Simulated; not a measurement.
# Simulated STM of Ag(110)-(1x3)-Au, hollow site, part 3 of 3

Wanted: filled- and empty-state images of Ag(110)-(1x3)-Au, hollow site.

Plane-wave DFT, r2SCAN, built-in PAW (the session's first sound run).

So far. Step 2 (Relaxing the slab): The work function of the upper face is 4.43 eV.

### 3. Band densities for the images (continued)

Level of this step: plane-wave DFT, r2SCAN, built-in PAW; Tersoff-Hamann images.

Band density in the ca plane at fractional y = 0.500, with atoms of Ag and Au within 0.2 Å of it.

Ten steps, logarithmic in the rise over the least value, from '0' (0.00 Å⁻³) to '9' (0.12 Å⁻³), each cell a mean:
```
34566655555555555555665543211000000000000000
34556655555555555556665543210000000000000000
33455556766566566666655432110000000000000000
23445557996565469975554432100000000000000000
23455557886565568865555432100000000000000000
34555655665565555556655432110000000000000000
34566655555555555556666543210000000000000000
45666655445555554556666543210000000000000000
45566655545555555556666543210000000000000000
34556655555555555556665543210000000000000000
34455656776565556665655432110000000000000000
23445557996555469975554432100000000000000000
23455556886565568865655432100000000000000000
34455655666666556666655432210000000000000000
34566655555555555556665543210000000000000000
35566655545555555555555544321000000000000000
34566655555555555455555554432100000000000000
34556665555555555544444566543210000000000000
23455666765555667654345777764310000000000000
23345557997456689864347998765310000000000000
23445557886456679864347998764310000000000000
23455665665555556554445667654210000000000000
34556655555555555544445555543110000000000000
35566655545555555455555554321100000000000000
```
Columns run along c (16.0 Å, from fractional 0.29 to 0.95 of the cell), rows up along a (12.3 Å). Atoms in or near the plane, at fractional coordinates: Ag at (0.41, 0.17), Ag at (0.41, 0.50), Ag at (0.41, 0.83), Ag at (0.53, 0.17), Ag at (0.53, 0.50), Ag at (0.53, 0.83), Au at (0.64, 0.17).

By hand: a state at energy E under a flat barrier decays with κ = 0.512 √(barrier in eV) Å⁻¹. For the window at +0.2 V the mean barrier is 4.43 − (+0.10) = 4.33 eV, so κ = 1.07 Å⁻¹ for states at the zone centre; the fit gives 1.11 Å⁻¹. It is larger, as for states with momentum along the surface, which decay faster.

Over the biases and setpoints the corrugation runs from 0.89 to 1.8 Å.

### 4. The same run with other settings

A run with a changed input: it repeats the earlier run that gave the images with kpoints.mp_grid.grid from [6, 20, 1] to [2, 5, 1]; its output block differs too.

File input.yaml:

```yaml
crystal:
  lattice:
    - [12.27, 0.0, 0.0]
    - [0.0, 2.8920667351, 0.0]
    - [0.0, 0.0, 24.1765796989]
  atoms:
    - { symbol: Ag, position: [1.7e-09, 0.0, 0.3515799218] }
    - { symbol: Ag, position: [0.3333333317, 0.0, 0.3515799218] }
    - { symbol: Ag, position: [0.6666666667, 0.0, 0.3515799218] }
    - { symbol: Ag, position: [0.1666666667, 0.5, 0.411391251] }
    - { symbol: Ag, position: [0.5000000017, 0.5, 0.411391251] }
    - { symbol: Ag, position: [0.8333333317, 0.5, 0.411391251] }
    - { symbol: Ag, position: [-0.0023832051, 0.0, 0.4718051558] }
    - { symbol: Ag, position: [0.3357165384, 0.0, 0.4718051558] }
    - { symbol: Ag, position: [0.6666666667, 0.0, 0.4710046958] }
    - { symbol: Ag, position: [0.1666666667, 0.5, 0.5285602562] }
    - { symbol: Ag, position: [0.4999349476, 0.5, 0.533867652] }
    - { symbol: Ag, position: [0.8333983857, 0.5, 0.533867652] }
    - { symbol: Ag, position: [-0.0046996321, 0.0, 0.5926031841] }
    - { symbol: Ag, position: [0.3380329655, 0.0, 0.5926031841] }
    - { symbol: Ag, position: [0.6666666667, 0.0, 0.5886144154] }
    - { symbol: Au, position: [0.1666666667, 0.5, 0.6437882332] }
kpoints:
  mp_grid: { grid: [2, 5, 1] }
hamiltonian:
  xc: r2scan
scf:
  occupations: { method: fermi_dirac, width: 0.05 }
  convergence: { dr2_threshold: 1.0e-09 }
  n_extra_bands: 31
efield:
  axis: 3
  dipole_correction: true
  ramp_position: 0.97
  ramp_width: 0.06
output:
  band_densities: [{ e_range: [-0.7, 0] }, { e_range: [0, 0.7] }]
  write_potential: true
  write_density: true
  volumetric_format: npy
```

Launch:

```console
> dft run input.yaml --threads 4 --pin off --max-ram 12288MiB --backend cpu --events-out ev --progress --plain --runs-dir out
```

Numbers of over 12 decimals in the logs are rounded to 6 here.

The program printed:

```text
[...]
Crystal: 16 atoms, lattice volume = 857.922 Å³
Basis set: ecut = 500 eV, 21807 PW (Γ), exchange–correlation on 360×96×720 points (64 copies of the dense FFT grid, shifted against one another)
Bands: 183, of which v1, the nominal top of the filled ones, is band 152 counted from 1 (151 counted from 0)
Symmetry: 4 space group operations
[...]
k-points: 6 of 10
[...]
SCF iter   1: F=—  HF=-127218.293932 eV  |F-HF|=—  |Δ(HF+E_count)|=         —  Δρ=6.79e-3  dr2=6.25e-1  dr2_τ=2.19e-2  ethr=1.77e-3  p=-0.053 e·Å  D=-1.11e-2 V/Å  ΔV_dip=0.27 eV  dr2_dipole=3.94e-2  V_vac-E_F(+/−)=4.60/4.34 eV  ⟨swp⟩=7.0  Hψ=4425  notcnv=0  defer=68
[...]
SCF iter  17: F=-127218.226032 eV  HF=-127218.226032 eV  |F-HF|=1.19e-9  |Δ(HF+E_count)|=   2.10e-9  Δρ=7.42e-8  dr2=2.05e-10  dr2_τ=2.56e-12  ethr=1.00e-12  p=-0.069 e·Å  D=-1.45e-2 V/Å  ΔV_dip=0.35 eV  dr2_dipole=3.23e-11  V_vac-E_F(+/−)=4.60/4.25 eV  ⟨swp⟩=5.8  Hψ=3144  notcnv=0
SCF 1 converged in 17 iterations: F = -127218.226032 eV  dr2 = 2.05e-10
[...]
SCF converged after 17 iterations
[...]
Free energy (F): -127218.226032 eV
[...]
Internal energy: -127218.152513 eV  (E = F + TS)
E sigma→0 (E₀):  -127218.189272 eV
Entropy (-TS):   -0.073520 eV (-4.595 meV/atom)
Fermi energy:    2.524732 eV
Dipole field:    D = -0.014518 V/Å  (p = -0.068831 e·Å, saw-weighted, corrected)
Work function:   Φ+ = 4.5967 eV   Φ− = 4.2457 eV
[...]
--- Band table (eV; the first three rows and the last of 6) ---
  k-point 0: bands = [... 148 lower, 0.0982, 0.2650, 0.3946, 1.2302, 1.2570, 1.4669, 1.8943, 2.6120, ... 27 higher]
  k-point 1: bands = [... 148 lower, 0.2507, 0.6802, 1.1842, 2.3674, 2.4699, 2.4912, 3.0009, 3.6120, ... 27 higher]
  k-point 2: bands = [... 148 lower, 2.4417, 2.9844, 3.3466, 4.3395, 4.3491, 4.5203, 4.8015, 5.1964, ... 27 higher]
  k-point 5: bands = [... 148 lower, 2.5084, 2.5781, 3.1598, 4.1752, 4.2080, 4.6442, 4.8802, 4.9784, ... 27 higher]
--- Band densities, each state counted as filled ---
  window                                       electrons  max residual (eV)  cut levels
  e_range: [-0.7, 0]                            4.000000             1.4e-6           0
  e_range: [0, 0.7]                             2.400000             1.0e-5           0
```

Wall time 58 s (4 threads of AMD EPYC 9R14 (Zen 4), shared host); peak memory 5.1 GiB.

| quantity | this run | earlier run | difference |
| --- | --- | --- | --- |
| work function, upper face (eV) | 4.597 | 4.432 | 0.16 |
| work function, lower face (eV) | 4.246 | 4.089 | 0.16 |
| dipole along the normal (e·Å) | -0.06883 | -0.06732 | -0.0015 |
| decay constant at -0.7 V (Å⁻¹) | 1.228 | 1.210 | 0.018 |
| corrugation at -0.7 V, setpoint from 3 Å (Å) | 1.339 | 1.470 | -0.13 |
| decay constant at +0.7 V (Å⁻¹) | 1.114 | 1.094 | 0.020 |

What moves beyond 0.01 in its unit (for the dipole 0.5 % and 5e-5 e·Å, for corrugations under 0.1 Å a tenth of their size): work function, upper face (+0.165 eV), work function, lower face (+0.157 eV), corrugation at -0.7 V, setpoint from 3 Å (-0.131 Å), dipole along the normal (-0.00151 e·Å) and decay constant at +0.7 V (+0.0203 Å⁻¹), among others.

The change shows in the results, which are not taken further.

### 5. The same run with other settings

An input spoilt on purpose, to show how the run answers: it repeats the earlier run that gave the images with efield.amplitude to 3.0, and scf.max_iter set to 80; its output block differs too.

Changes to input.yaml since step 4:

```diff
@@ -23,3 +23,3 @@
 kpoints:
-  mp_grid: { grid: [2, 5, 1] }
+  mp_grid: { grid: [6, 20, 1] }
 hamiltonian:
@@ -30,2 +30,3 @@
   n_extra_bands: 31
+  max_iter: 80
 efield:
@@ -35,2 +36,3 @@
   ramp_width: 0.06
+  amplitude: 3.0
 output:
```

The program printed:

```text
scf.n_extra_bands = 31 over 152 filled bands (N_el = 304.0): the run solves 183 bands
Engine: dft, x86_64-unknown-linux-gnu
Pseudopotentials: kind: paw
Pseudopotential: Ag, paw, valence charge 19, recommended cutoff 500 eV (meta_gga), Ag.paw
Pseudopotential: Au, paw, valence charge 19, recommended cutoff 500 eV (meta_gga), Au.paw
Functional definition: r2SCAN
  parameter k0 = 0.174
  parameter k1 = 0.065
  parameter a1 = 4.9479
  exchange = r2scan_x(k0 = k0, k1 = k1, a1 = a1)
  correlation = r2scan_c
Crystal: 16 atoms, lattice volume = 857.922 Å³
Basis set: ecut = 500 eV, 21807 PW (Γ), exchange–correlation on 360×96×720 points (64 copies of the dense FFT grid, shifted against one another)
Bands: 183, of which v1, the nominal top of the filled ones, is band 152 counted from 1 (151 counted from 0)
Symmetry: 4 space group operations
Space group: Pmm2 (ITA 25), of the structure as read, at distance tolerance 9.5e-5 Å
k-points: 44 of 120
Non-local potential: Ag, projectors of the file, l = 0: 3, l = 1: 2, l = 2: 2, l = 3: 1
Non-local potential: Au, projectors of the file, l = 0: 3, l = 1: 2, l = 2: 2, l = 3: 1
PAW form: soft (Blöchl's): semilocal exchange-correlation on the pseudo side does not see the compensation charge
PAW frozen core: Ag, regenerated for the run's functional (the file was generated under x = pbe(κ = 0.804, μ = 0.219515), c = pbe(β = 0.066725))
PAW frozen core: Au, regenerated for the run's functional (the file was generated under x = pbe(κ = 0.804, μ = 0.219515), c = pbe(β = 0.066725))
PAW one-centre angular grid: Ag, 590 points (default); XC on 160 Gauss nodes
PAW one-centre angular grid: Au, 590 points (default); XC on 160 Gauss nodes
Initial density: superposition of atomic densities (neutral atoms: chi_scale 0, normalization atom), corrected by the library's trained network
Initial wavefunctions: pseudopotential atomic-orbital guess
Functional: x = r2scan, c = r2scan; τ floored in thin density (d = 2e-4 eV/Å³)
SCF iter   1: F=—  HF=-127678.782207 eV  |F-HF|=—  |Δ(HF+E_count)|=         —  Δρ=3.51e-1  dr2=2.36e4  dr2_τ=5.82e1  ethr=1.77e-3  p=-0.052 e·Å  D=-1.11e-2 V/Å  ΔV_dip=0.27 eV  dr2_dipole=1.36e4  V_vac-E_F(+/−)=37.87/-16.13 eV  ⟨swp⟩=26.3  Hψ=91210  notcnv=0  defer=147
efield: sawtooth ramp at fractional position 0.9700 (set: `efield.ramp_position`, or a place that a band, a saddle search or an elastic batch's reference lends), width 0.0600; the density the first Hamiltonian is built on has a dipole p = -0.052 e·Å; the dipole correction subtracts the counter field D = -1.11e-2 V/Å, which shifts the + side's vacuum level by +0.27 eV against the − side's; the planar-averaged density in the ramp window peaks in size at 6.4e-5 e/Å³
preconditioner: auto → LDOS  [metal: Δε(μ)=0.017 eV  Ē_g=9.571 eV  σ=0.050 eV  W_gap=0.09  n_scr=150 (ndim 8)  ℏωp=16.8 eV  f_vac=0.624  D(μ)=8.86/eV (n_scr^D=42)  β→1.0]
SCF iter   2: F=—  HF=-166106.369617 eV  |F-HF|=—  |Δ(HF+E_count)|=    3.84e4  Δρ=1.86e0  dr2=5.48e5  dr2_τ=7.25e3  ethr=1.77e-3  p=39.220 e·Å  D=8.27e0 V/Å  ΔV_dip=-199.99 eV  dr2_dipole=2.21e5  V_vac-E_F(+/−)=13.33/150.34 eV  ⟨swp⟩=46.0  Hψ=373518  notcnv=684  defer=1086  recentre
SCF iter   3: F=—  HF=-127428.974916 eV  |F-HF|=—  |Δ(HF+E_count)|=    3.87e4  Δρ=2.75e-1  dr2=6.24e3  dr2_τ=9.73e1  ethr=1.77e-3  p=9.630 e·Å  D=2.03e0 V/Å  ΔV_dip=-49.11 eV  dr2_dipole=1.76e3  V_vac-E_F(+/−)=26.40/19.74 eV  ⟨swp⟩=36.2  Hψ=277541  notcnv=0  defer=998
SCF iter   4: F=—  HF=-127379.572230 eV  |F-HF|=—  |Δ(HF+E_count)|=    4.94e1  Δρ=9.72e-2  dr2=4.77e2  dr2_τ=1.02e3  ethr=1.77e-3  p=11.961 e·Å  D=2.52e0 V/Å  ΔV_dip=-60.99 eV  dr2_dipole=1.48e2  V_vac-E_F(+/−)=40.65/42.78 eV  ⟨swp⟩=24.9  Hψ=89154  notcnv=0  defer=692
```

It took 10 min on 4 threads; peak memory 8.5 GiB.

Residual by cycle:

cycle, log10 residual and a bar from the least value:
```
        1        4.4 #################
        2        5.7 ##############################
        3        3.8 ###########
        4        2.7
```

The run was cut off at its time limit.

After 4 cycles the residual stands at 477.

The fault put into the input: a field far too strong.

### 6. Results

```yaml
work_function: 4.43 eV
filled_states_sample_bias_minus_0p2_v_setpoint_the_mean_density_at_3_a: corrugation 1.7 Å, highest over Au
filled_states_sample_bias_minus_0p2_v_setpoint_the_mean_density_at_5_a: corrugation 1.6 Å, highest over Au
filled_states_sample_bias_minus_0p7_v_setpoint_the_mean_density_at_3_a: corrugation 1.5 Å, highest over Au
filled_states_sample_bias_minus_0p7_v_setpoint_the_mean_density_at_5_a: corrugation 1.4 Å, highest over Au
filled_states_sample_bias_minus_1p5_v_setpoint_the_mean_density_at_3_a: corrugation 1.2 Å, highest over Au
filled_states_sample_bias_minus_1p5_v_setpoint_the_mean_density_at_5_a: corrugation 1.1 Å, highest over Au
empty_states_sample_bias_plus_0p2_v_setpoint_the_mean_density_at_3_a: corrugation 1.8 Å, highest over Au
empty_states_sample_bias_plus_0p2_v_setpoint_the_mean_density_at_5_a: corrugation 1.6 Å, highest over Au
empty_states_sample_bias_plus_0p7_v_setpoint_the_mean_density_at_3_a: corrugation 1.8 Å, highest over Au
empty_states_sample_bias_plus_0p7_v_setpoint_the_mean_density_at_5_a: corrugation 1.6 Å, highest over Au
empty_states_sample_bias_plus_1p5_v_setpoint_the_mean_density_at_3_a: corrugation 1.3 Å, highest over Au
empty_states_sample_bias_plus_1p5_v_setpoint_the_mean_density_at_5_a: corrugation 0.89 Å, highest over Au
```

What this shows: The bright spots lie over Au in the filled states and over Au in the empty states, with corrugations from 0.89 to 1.8 Å. Between 3 and 5 Å the density falls as exp(−2κz) with κ from 1.07 to 1.25 Å⁻¹, so the current drops by a factor of 8.5 to 12 per ångström. The Tersoff-Hamann model takes an s-wave tip and leaves out forces between tip and sample. The in-plane cell was held at the value typed in, not relaxed. Spin-orbit coupling is left out, which matters for the bands of elements this heavy.

[Logs are printed without paths, hosts, clocks, repeated set-up lines and the standing remarks that a program may print on its own settings, such as how far it seeks lower states.]

[Hosts, paths, dates, database ids (printed as entryN), source tags and the programs' standing remarks are cut or masked in the printed files.]
